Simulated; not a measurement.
**2H-WTe2 bilayer (2H stacking) in a perpendicular field**

What dipole does a perpendicular field induce in the 2H-WTe2 bilayer (2H stacking), and does the gap follow? A positive field points along +c.

Main program and level: unnamed code; plane-wave DFT, PBE-D3(BJ), built-in PAW.

## Step 1: The starting structure

The cell holds 6 atoms: 4 Te and 2 W. Cell: a = 3.550 Å, b = 3.550 Å, c = 53.567 Å, α = 90.0°, β = 90.0°, γ = 120.0°. Regions: layer 1: 2H-WTe2, 3 atoms (2 Te and 1 W); layer 2: 2H-WTe2, 3 atoms (2 Te and 1 W). Vacuum lies along c.

## Step 2: Relaxation

The starting cell is a guess, so the in-plane lattice and the atoms are relaxed first, with the slab cut off from its images along the normal.

File input.yaml:

```yaml
crystal:
  lattice:
    - [3.55, 0.0, 0.0]
    - [-1.775, 3.0743901834, 0.0]
    - [0.0, 0.0, 53.5672636854]
  atoms:
    - { symbol: Te, position: [0.3333333333, 0.6666666667, 0.3948306959] }
    - { symbol: W, position: [0.0, 0.0, 0.4320141506] }
    - { symbol: Te, position: [0.3333333333, 0.6666666667, 0.4691976053] }
    - { symbol: Te, position: [0.0, 0.0, 0.5308023947] }
    - { symbol: W, position: [0.3333333333, 0.6666666667, 0.5679858494] }
    - { symbol: Te, position: [0.0, 0.0, 0.6051693041] }
  periodic: [true, true, false]
kpoints:
  mp_grid: { grid: [12, 12, 1] }
hamiltonian:
  xc: pbe
  dispersion: d3bj
scf:
  occupations: { method: fermi_dirac, width: 0.05 }
  convergence: { dr2_threshold: 1.0e-09 }
relax:
  f_tol: 0.004
  max_steps: 90
  cell: {}
output:
  write_potential: true
  write_density: true
  volumetric_format: npy
```

Run with:

```console
$ dft run input.yaml --threads 4 --pin off --max-ram 8192MiB --backend cpu --events-out ev --progress --plain --runs-dir out
```

Numbers of over 12 decimals in the logs are rounded to 6 here.

The log of the run:

```text
Warning: relax.cell: scf.convergence.dr2_threshold = 1e-9 eV is looser than the 1.32656342382e-10 eV advised for a relaxation that steers and ends on the stress (1e-10 eV for each atom of the cell: 6, times the square of relax.cell.stress_2d_tol = 0.05 N/m over 21.3 Å (the atoms' height at the walk's start and 5 Å past either face), 2.351e-2 GPa, over a crystal's default 0.05). What an SCF threshold leaves in a stress goes as its square root, and in the free energy as the threshold itself, and one threshold admits the most on a small cell: [figures from the program's tests cut] Set scf.convergence.dr2_threshold to 1.32656342382e-10 eV or tighter. [rest of the remark cut]
Engine: dft, x86_64-unknown-linux-gnu
Pseudopotentials: kind: paw
Pseudopotential: Te, paw, valence charge 16, recommended cutoff 420 eV (normal), Te.paw
Pseudopotential: W, paw, valence charge 14, recommended cutoff 420 eV (normal), W.paw
Functional definition: PBE
  parameter kappa = 0.804
  parameter beta = 0.066725
  exchange = pbe_x(kappa = kappa, mu = beta*pi^2/3)
  correlation = pbe_c(beta = beta)
Crystal: 6 atoms, lattice volume = 584.638 Å³
Basis set: ecut = 420 eV, 11297 PW (Γ), exchange–correlation on 48×48×720 points (8 copies of the dense FFT grid, shifted against one another)
Bands: 56, of which v1, the nominal top of the filled ones, is band 46 counted from 1 (45 counted from 0)
Symmetry: 12 space group operations
Space group: P-3m1 (ITA 164), of the structure as read, at distance tolerance 8.4e-5 Å
k-points: 19 of 144
Non-local potential: Te, projectors of the file, l = 0: 2, l = 1: 2, l = 2: 2, l = 3: 2
Non-local potential: W, projectors of the file, l = 0: 3, l = 1: 2, l = 2: 2, l = 3: 1
PAW form: soft (Blöchl's): semilocal exchange-correlation on the pseudo side does not see the compensation charge
PAW one-centre angular grid: Te, 590 points (default); XC on 64 Gauss nodes
PAW one-centre angular grid: W, 590 points (default); XC on 64 Gauss nodes
Initial density: superposition of atomic densities (neutral atoms: chi_scale 0, normalization atom), corrected by the library's trained network
Initial wavefunctions: pseudopotential atomic-orbital guess
Functional: x = pbe(κ = 0.804, μ = 0.219515), c = pbe(β = 0.066725)
SCF iter   1: F=—  HF=-48691.701483 eV  |F-HF|=—  |Δ(HF+E_count)|=         —  Δρ=2.38e-3  dr2=1.07e-1  ethr=1.77e-3  ⟨swp⟩=16.7  Hψ=6704  notcnv=0
preconditioner: auto → Resta (q_TF=auto, 2.005 Å⁻¹)  ε∞=2.7  [insulator: Δε(μ)=0.716 eV  Ē_g=7.014 eV  σ=0.050 eV  W_gap=1.00  n_scr=34 (ndim 8)  ℏωp=9.2 eV  f_vac=0.715  D(μ)=0.00/eV (n_scr^D=0)  ε∞_Penn≈2.7  vacuum switching on, ρ_ref=3.6e-3 e/Å³]
SCF iter   2: F=—  HF=-48691.720798 eV  |F-HF|=—  |Δ(HF+E_count)|=   1.93e-2  Δρ=1.89e-3  dr2=3.17e-1  ethr=1.16e-4  ⟨swp⟩=4.1  Hψ=2164  notcnv=0  defer=36
SCF iter   3: F=—  HF=-48691.702299 eV  |F-HF|=—  |Δ(HF+E_count)|=   1.85e-2  Δρ=1.05e-3  dr2=1.61e-2  ethr=1.16e-4  ⟨swp⟩=3.7  Hψ=1696  notcnv=0  defer=36
SCF iter   4: F=—  HF=-48691.704188 eV  |F-HF|=—  |Δ(HF+E_count)|=   1.89e-3  Δρ=3.30e-4  dr2=1.82e-3  ethr=1.75e-5  ⟨swp⟩=2.8  Hψ=1423  notcnv=0  defer=36
SCF iter   5: F=—  HF=-48691.704299 eV  |F-HF|=—  |Δ(HF+E_count)|=   1.12e-4  Δρ=2.22e-4  dr2=1.29e-3  ethr=1.98e-6  ⟨swp⟩=3.0  Hψ=1598  notcnv=0  defer=36
SCF iter   6: F=—  HF=-48691.704227 eV  |F-HF|=—  |Δ(HF+E_count)|=   7.19e-5  Δρ=1.01e-4  dr2=2.47e-4  ethr=1.40e-6  ⟨swp⟩=2.1  Hψ=1256  notcnv=0  defer=36
SCF iter   7: F=—  HF=-48691.704215 eV  |F-HF|=—  |Δ(HF+E_count)|=   1.22e-5  Δρ=2.15e-5  dr2=9.25e-6  ethr=2.68e-7  ⟨swp⟩=2.7  Hψ=1510  notcnv=0  defer=36
SCF iter   8: F=—  HF=-48691.704203 eV  |F-HF|=—  |Δ(HF+E_count)|=   1.23e-5  Δρ=4.79e-6  dr2=5.74e-7  ethr=1.01e-8  ⟨swp⟩=3.0  Hψ=1547  notcnv=0  defer=36
SCF iter   9: F=—  HF=-48691.704260 eV  |F-HF|=—  |Δ(HF+E_count)|=   5.75e-5  Δρ=7.91e-7  dr2=8.61e-9  ethr=6.24e-10  ⟨swp⟩=3.4  Hψ=1951  notcnv=0  defer=36
SCF iter  10: F=-48691.704260 eV  HF=-48691.704260 eV  |F-HF|=2.46e-9  |Δ(HF+E_count)|=   9.95e-9  Δρ=2.11e-7  dr2=3.25e-10  ethr=1.09e-12  ⟨swp⟩=11.0  Hψ=9307  notcnv=0
SCF 1 converged in 10 iterations: F = -48691.704260 eV  dr2 = 3.25e-10
  greatest PAW one-centre occupation: 1.000 electrons in one spin orbital (limit 2), on the W atom at site 4 (counted from 0), in its partial waves of l = 0
relax step   1: F+E_penalty+E_count = -48691.70426043 eV  Δ(F+E_penalty+E_count) = +0.000e0 eV  max|allowed force component| = 2.106e0 eV/Å  Δτ_max = 0.0000 Å  P = -11.119 N/m  Ω = 584.638 Å³  fix = [c, alpha, beta]  reactions: c -0.000 N/m  (10 SCF iters, accepted)
Crystal: 6 atoms, lattice volume = 574.429 Å³
Basis set: ecut = 420 eV, 11177 PW (Γ), exchange–correlation on 48×48×720 points (8 copies of the dense FFT grid, shifted against one another)
Initial density: handed on by an earlier stage of this run
Initial wavefunctions: those handed on with the density
iter 1 solved again at ethr=7.69e-4 eV; its pass at ethr=3.10e-3 eV (dr2=7.08e-1 eV) is discarded
SCF iter   1: F=—  HF=-48692.626685 eV  |F-HF|=—  |Δ(HF+E_count)|=         —  Δρ=7.67e-3  dr2=7.17e-1  ethr=7.69e-4  ⟨swp⟩=2.1  Hψ=7271  notcnv=0
preconditioner: auto → Resta (q_TF=auto, 2.011 Å⁻¹)  ε∞=2.5  [insulator: Δε(μ)=0.999 eV  Ē_g=7.580 eV  σ=0.050 eV  W_gap=1.00  n_scr=34 (ndim 8)  ℏωp=9.3 eV  f_vac=0.722  D(μ)=0.00/eV (n_scr^D=0)  ε∞_Penn≈2.5  vacuum switching on, ρ_ref=4.2e-3 e/Å³]
SCF iter   2: F=—  HF=-48692.612914 eV  |F-HF|=—  |Δ(HF+E_count)|=   1.38e-2  Δρ=5.69e-3  dr2=7.08e-1  ethr=7.69e-4  ⟨swp⟩=4.3  Hψ=1963  notcnv=0
SCF iter   3: F=—  HF=-48692.525130 eV  |F-HF|=—  |Δ(HF+E_count)|=   8.78e-2  Δρ=2.36e-3  dr2=2.60e-2  ethr=7.69e-4  ⟨swp⟩=3.8  Hψ=1858  notcnv=0  defer=43
SCF iter   4: F=—  HF=-48692.518982 eV  |F-HF|=—  |Δ(HF+E_count)|=   6.15e-3  Δρ=4.05e-4  dr2=7.83e-4  ethr=2.82e-5  ⟨swp⟩=3.4  Hψ=1776  notcnv=0  defer=46
SCF iter   5: F=—  HF=-48692.519054 eV  |F-HF|=—  |Δ(HF+E_count)|=   7.21e-5  Δρ=1.34e-4  dr2=1.45e-3  ethr=8.51e-7  ⟨swp⟩=3.7  Hψ=2340  notcnv=0  defer=46
SCF iter   6: F=—  HF=-48692.518948 eV  |F-HF|=—  |Δ(HF+E_count)|=   1.06e-4  Δρ=6.06e-5  dr2=6.99e-5  ethr=8.51e-7  ⟨swp⟩=2.8  Hψ=1336  notcnv=0  defer=46
SCF iter   7: F=—  HF=-48692.519004 eV  |F-HF|=—  |Δ(HF+E_count)|=   5.56e-5  Δρ=1.75e-5  dr2=3.24e-6  ethr=7.60e-8  ⟨swp⟩=2.9  Hψ=1526  notcnv=0  defer=46
SCF iter   8: F=—  HF=-48692.519063 eV  |F-HF|=—  |Δ(HF+E_count)|=   5.90e-5  Δρ=3.28e-6  dr2=1.41e-7  ethr=3.53e-9  ⟨swp⟩=3.3  Hψ=1983  notcnv=0  defer=46
[...]
SCF iter   7: F=—  HF=-48692.572442 eV  |F-HF|=—  |Δ(HF+E_count)|=   1.69e-5  Δρ=3.06e-5  dr2=3.22e-5  ethr=1.31e-7  ⟨swp⟩=3.3  Hψ=1697  notcnv=0  defer=13
SCF iter   8: F=—  HF=-48692.572433 eV  |F-HF|=—  |Δ(HF+E_count)|=   8.27e-6  Δρ=8.83e-6  dr2=1.07e-6  ethr=3.50e-8  ⟨swp⟩=2.6  Hψ=1340  notcnv=0  defer=13
SCF iter   9: F=—  HF=-48692.572497 eV  |F-HF|=—  |Δ(HF+E_count)|=   6.34e-5  Δρ=2.20e-6  dr2=5.63e-8  ethr=1.16e-9  ⟨swp⟩=3.2  Hψ=2201  notcnv=0  defer=13
SCF iter  10: F=—  HF=-48692.572497 eV  |F-HF|=—  |Δ(HF+E_count)|=   2.05e-8  Δρ=5.16e-7  dr2=3.05e-9  ethr=6.12e-11  ⟨swp⟩=3.6  Hψ=1994  notcnv=0  defer=13
SCF iter  11: F=-48692.572497 eV  HF=-48692.572497 eV  |F-HF|=1.16e-10  |Δ(HF+E_count)|=   2.14e-9  Δρ=1.43e-7  dr2=2.50e-10  ethr=1.09e-12  ⟨swp⟩=13.1  Hψ=8311  notcnv=0
SCF 3 converged in 11 iterations: F = -48692.572497 eV  dr2 = 2.50e-10
relax step   3: F+E_penalty+E_count = -48692.57249674 eV  Δ(F+E_penalty+E_count) = -5.343e-2 eV  max|allowed force component| = 9.453e-2 eV/Å  Δτ_max = 0.1935 Å  P = +0.131 N/m  Ω = 566.796 Å³  energy of the carried Pulay correction = +9.386e-4 eV  fix = [c, alpha, beta]  reactions: c +0.000 N/m  (11 SCF iters, accepted)
[...]
relax step   4: F+E_penalty+E_count = -48692.57635775 eV  Δ(F+E_penalty+E_count) = -3.861e-3 eV  max|allowed force component| = 5.950e-3 eV/Å  Δτ_max = 0.0484 Å  P = +0.028 N/m  Ω = 569.640 Å³  energy of the carried Pulay correction = +7.870e-4 eV  fix = [c, alpha, beta]  reactions: c +0.000 N/m  (10 SCF iters, accepted)
[...]
relax step   5: F+E_penalty+E_count = -48692.57638457 eV  Δ(F+E_penalty+E_count) = -2.683e-5 eV  max|allowed force component| = 7.174e-3 eV/Å  Δτ_max = 0.0087 Å  P = +0.018 N/m  Ω = 569.702 Å³  energy of the carried Pulay correction = +7.837e-4 eV  fix = [c, alpha, beta]  reactions: c +0.000 N/m  (9 SCF iters, accepted)
[...]
relax step   6: F+E_penalty+E_count = -48692.57639498 eV  Δ(F+E_penalty+E_count) = -1.041e-5 eV  max|allowed force component| = 6.454e-4 eV/Å  Δτ_max = 0.0027 Å  P = +0.006 N/m  Ω = 569.830 Å³  energy of the carried Pulay correction = +7.769e-4 eV  fix = [c, alpha, beta]  reactions: c +0.000 N/m  (8 SCF iters, accepted)
Initial wavefunctions: pseudopotential atomic-orbital guess (no wavefunctions were taken with the density)
iter 1 solved again at ethr=3.64e-7 eV; its pass at ethr=3.10e-3 eV (dr2=3.34e-4 eV) is discarded
SCF iter   1: F=—  HF=-48692.575498 eV  |F-HF|=—  |Δ(HF+E_count)|=         —  Δρ=1.98e-5  dr2=3.12e-7  ethr=3.64e-7  ⟨swp⟩=6.1  Hψ=11654  notcnv=0
eigensolver tolerance schedule: the retry pair's looser diagonalisation over-reported the residual by 1070.70 of it (diagonalisation noise at 0.14 of the residual, at the tolerance the schedule requests for it); recorded, not acted on — ethr = c·dr2/N_el stays at c = 1.0e-1
SCF iter   2: F=—  HF=-48692.575554 eV  |F-HF|=—  |Δ(HF+E_count)|=   5.53e-5  Δρ=1.01e-5  dr2=8.53e-8  ethr=3.39e-10  ⟨swp⟩=5.0  Hψ=3340  notcnv=0
SCF iter   3: F=—  HF=-48692.575554 eV  |F-HF|=—  |Δ(HF+E_count)|=   1.03e-7  Δρ=2.34e-6  dr2=9.32e-8  ethr=9.27e-11  ⟨swp⟩=3.0  Hψ=2142  notcnv=0
SCF iter   4: F=—  HF=-48692.575554 eV  |F-HF|=—  |Δ(HF+E_count)|=   7.82e-9  Δρ=1.20e-6  dr2=1.22e-8  ethr=9.27e-11  ⟨swp⟩=2.9  Hψ=1671  notcnv=0
SCF iter   5: F=—  HF=-48692.575554 eV  |F-HF|=—  |Δ(HF+E_count)|=  7.13e-10  Δρ=4.06e-7  dr2=3.86e-9  ethr=1.33e-11  ⟨swp⟩=3.2  Hψ=1697  notcnv=0
SCF iter   6: F=-48692.575554 eV  HF=-48692.575554 eV  |F-HF|=2.26e-10  |Δ(HF+E_count)|=  5.89e-10  Δρ=1.68e-7  dr2=5.54e-11  ethr=1.09e-12  ⟨swp⟩=16.5  Hψ=9717  notcnv=0
SCF 7 converged in 6 iterations: F = -48692.575554 eV  dr2 = 5.54e-11
relax step   7: F+E_penalty+E_count = -48692.57555388 eV  Δ(F+E_penalty+E_count) = +8.411e-4 eV  max|allowed force component| = 7.171e-4 eV/Å  Δτ_max = 0.0000 Å  P = +0.009 N/m  Ω = 569.830 Å³  fix = [c, alpha, beta]  reactions: c +0.000 N/m  stress off target by 9.49e-3 N/m on what of the cell is left free  SCF on the basis re-selected at this cell (its energy is not comparable with the rows above)  (6 SCF iters)
basis re-selected at this cell: Δ(F+E_penalty+E_count) = +8.411e-4 eV, ΔP = +0.003 N/m vs the last step (what re-selecting the basis moved, of the pressure what is left beyond the Pulay correction that the steps carried, after the strain that the cell walked since its last selection, with what the two solves' SCF thresholds leave and, on support functions, any second-order correction that the steps lacked; it is no m [...]
WARN: The output density's exchange-correlation potential varies sharply where the density is thin. Do not read a vacuum level from v_tot or v_xc, or from such a field of the output density. On a cell that repeats whose density bears no net charge and no dipole along the vacuum's axis use v_es (v_loc + v_h of the components); under efield.dipole_correction with no amplitude use v_es + v_field, which holds any externa [...]
SCF converged after 6 iterations
Free energy (F): -48692.575554 eV
Harris-Foulkes:  -48692.575554 eV  (|F-HF|=2.26e-10)
Internal energy: -48692.575550 eV  (E = F + TS)
E sigma→0 (E₀):  -48692.575552 eV
Entropy (-TS):   -0.000004 eV (-0.001 meV/atom)
Fermi energy:    -4.089056 eV
--- Per-component energies (eV) ---
  E_band       = -2811.497550
  E_kinetic    = 1627.518005
  E_local      = -656318.141519  (includes V_loc(G=0)·N_el)
  E_nonlocal   = -1236.570081
  E_hartree    = 327892.788014
  E_xc         = -1032.305539
  E_vxc        = -896.102813  (∫ρ·V_xc dr)
  E_paw        = -35776.983210  (= ΣΔE_a)
  E_vpaw       = -1773.776747  (= ΣTr[D̂ρ^β])
  E_aug_tail   = -0.000819  (compensation charges beyond the density's cutoff)
  E_ewald      = 316153.913241
  E_disp       = -2.793642  (pairwise vdW)
  E_smearing   = -0.000004  (= −TS)
  E_closure    = 0.000000  (closes the sum)
  Σ components = -48692.575554   (vs F -48692.575554, Δ=0.00e0)
--- Forces (eV/Å), atoms counted from 1 ---
  atom   1  Te    -0.00000000    -0.00000000    -0.00071708
  atom   2  W     -0.00000000     0.00000000     0.00022048
  atom   3  Te    -0.00000000    -0.00000000    -0.00014318
  atom   4  Te    -0.00000000     0.00000000     0.00014318
  atom   5  W      0.00000000    -0.00000000    -0.00022048
  atom   6  Te    -0.00000000     0.00000000     0.00071708
  max |Σ_I F_I| component: 1.16e-17 eV/Å
--- 2D stress c σ (N/m, compression-positive) ---
        0.009493       0.000000      -0.000000
        0.000000       0.009493       0.000000
       -0.000000       0.000000       0.000000
  P = ½ c Tr σ = 0.0095 N/m
--- Band table (eV; the first three rows and the last of 19) ---
  k-point 0: bands = [... 42 lower, -5.4670, -5.4670, -5.4350, -4.6008, -1.5439, -1.5439, -1.4357, -1.4357, ... 6 higher]
  k-point 1: bands = [... 42 lower, -5.5667, -5.4700, -5.3874, -4.6630, -1.8735, -1.8201, -1.7632, -1.7080, ... 6 higher]
  k-point 2: bands = [... 42 lower, -5.8503, -5.5850, -5.4298, -5.0196, -2.6593, -2.4833, -2.2555, -2.0931, ... 6 higher]
  k-point 18: bands = [... 42 lower, -6.6083, -6.6083, -4.7723, -4.5752, -3.4326, -3.4326, -3.0196, -2.3464, ... 6 higher]
  the weakly bound empty levels are not read free of the cell's end (no_gap_told)
--- Relaxed structure (6 steps of the walk, 6 accepted, 1 SCFs on fresh bases) ---
  F+E_penalty+E_count = -48692.57555388 eV   max|allowed force component| = 7.171e-4 eV/Å   (the final SCF, on the basis selected at the relaxed cell)
  cell:  # Å, volume = 569.8302 Å³
    - [3.504755, 0, 0]
    - [-1.752378, 3.035207, 0]
    - [0, 0, 53.5672636854]
  atoms:
    - { symbol: Te, position: [0.333333, 0.666667, 0.401842] }
    - { symbol: W, position: [1.0503518892932339e-17, -4.8381901256438793e-17, 0.435896] }
    - { symbol: Te, position: [0.333333, 0.666667, 0.469979] }
    - { symbol: Te, position: [9.000037192659592e-18, -5.138886465698426e-17, 0.530021] }
    - { symbol: W, position: [0.333333, 0.666667, 0.564104] }
    - { symbol: Te, position: [6.99148515154481e-18, -5.5405968739213864e-17, 0.598158] }
```

Wall time 2.8 min (4 threads of Intel Xeon at 2.50GHz (Skylake/Cascade Lake), shared host); peak memory 1.4 GiB.

Step by step:

```csv
step,energy less that of the first step (eV),largest force component (eV/Å),volume (Å³)
1,0.0000,2.1063,584.64
2,-0.8148,0.3454,574.43
3,-0.8682,0.0945,566.80
4,-0.8721,0.0060,569.64
5,-0.8721,0.0072,569.70
6,-0.8721,0.0006,569.83
7*,-0.8713,0.0007,569.83
```

Relaxation steps marked * repeat the geometry before them on a plane-wave basis chosen anew for their cell, so energy and pressure can jump there.

Forces are held to the 12 operations that the run works with; a distortion that breaks them can't arise in this run.

```csv
cell as run,before,after,change
a (Å),3.550,3.505,-1.3 %
b (Å),3.550,3.505,-1.3 %
```

The atoms that moved most (Å, along periodic axes as changes of fractional coordinates times the final cell, across vacuum about the mean position):

```csv
atom,dx,dy,dz,length
Te6,0.000,0.000,-0.376,0.376
Te1,0.000,0.000,0.376,0.376
W5,0.000,0.000,-0.208,0.208
W2,0.000,0.000,0.208,0.208
Te3,0.000,0.000,0.042,0.042
Te4,0.000,0.000,-0.042,0.042
```

The relaxed structure:

```cif
data_structure
_symmetry_space_group_name_H-M 'P 1'
_symmetry_Int_Tables_number 1
_cell_length_a 3.5048
_cell_length_b 3.5048
_cell_length_c 53.5673
_cell_angle_alpha 90.000
_cell_angle_beta 90.000
_cell_angle_gamma 120.000
_cell_volume 569.83
loop_
_atom_site_label
_atom_site_type_symbol
_atom_site_fract_x
_atom_site_fract_y
_atom_site_fract_z
_atom_site_occupancy
Te1 Te 0.33333 0.66667 0.40184 1
W2 W 0.00000 0.00000 0.43590 1
Te3 Te 0.33333 0.66667 0.46998 1
Te4 Te 0.00000 0.00000 0.53002 1
W5 W 0.33333 0.66667 0.56410 1
Te6 Te 0.00000 0.00000 0.59816 1
```

The lattice constant a goes from 3.550 to 3.505 Å.

[end of part 1 of 2]

[Logs are printed without paths, hosts, clocks, repeated set-up lines and the standing remarks that a program may print on its own settings, such as how far it seeks lower states.]

[Hosts, paths, dates, database ids (printed as entryN), source tags and the programs' standing remarks are cut or masked in the printed files.]

[Maps of the electrostatic potential energy from the program leave out the sawtooth potential of an applied field or a dipole correction, so their vacuum need not be flat; planar profiles and work functions include it.]
